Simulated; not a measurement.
# Calculated records

```json
{"subject": "SnCl2 monolayer (1T): relaxing the cell for a phonon run", "lattice_ang": [[4.1358, 0.0, 0.0], [-2.0679, 3.5817, 0.0], [0.0, 0.0, 29.2]], "atoms": [["Sn", 1.0, 0.0, 0.3425], ["Cl", 0.3333, 0.6667, 0.3934], ["Cl", 0.6667, 0.3333, 0.2915]], "method": "DFT LDA, scalar-relativistic, plane waves, PAW", "program": "unnamed code", "settings_of_one_run": "cutoff 420 eV, 9×9×1 k-mesh, fixed occupations", "cost": "4 runs, 8.1 s in all on 8 threads of Intel Xeon 6975P-C (Granite Rapids), shared host (the runs of this entry)", "notes": "Values taken over the cell’s volume include its vacuum. The program’s warnings: xc potential rough in thin density. Spin-orbit coupling is left out, which can matter for the heavy elements here. The starting cell was built on a prototype and not taken from a measurement.", "results": {"space_group_after_relaxation_within_0p01_a": "P-3m1", "lattice_constant_a": "4.136 Å", "lattice_constant_b": "4.136 Å", "area_per_atom": "4.94 Å²", "gap_on_the_k_mesh": "2.10 eV"}}
```

[Logs are printed without paths, hosts, clocks, repeated set-up lines and the standing remarks that a program may print on its own settings, such as how far it seeks lower states.]

[Hosts, paths, dates, database ids (printed as entryN), source tags and the programs' standing remarks are cut or masked in the printed files.]
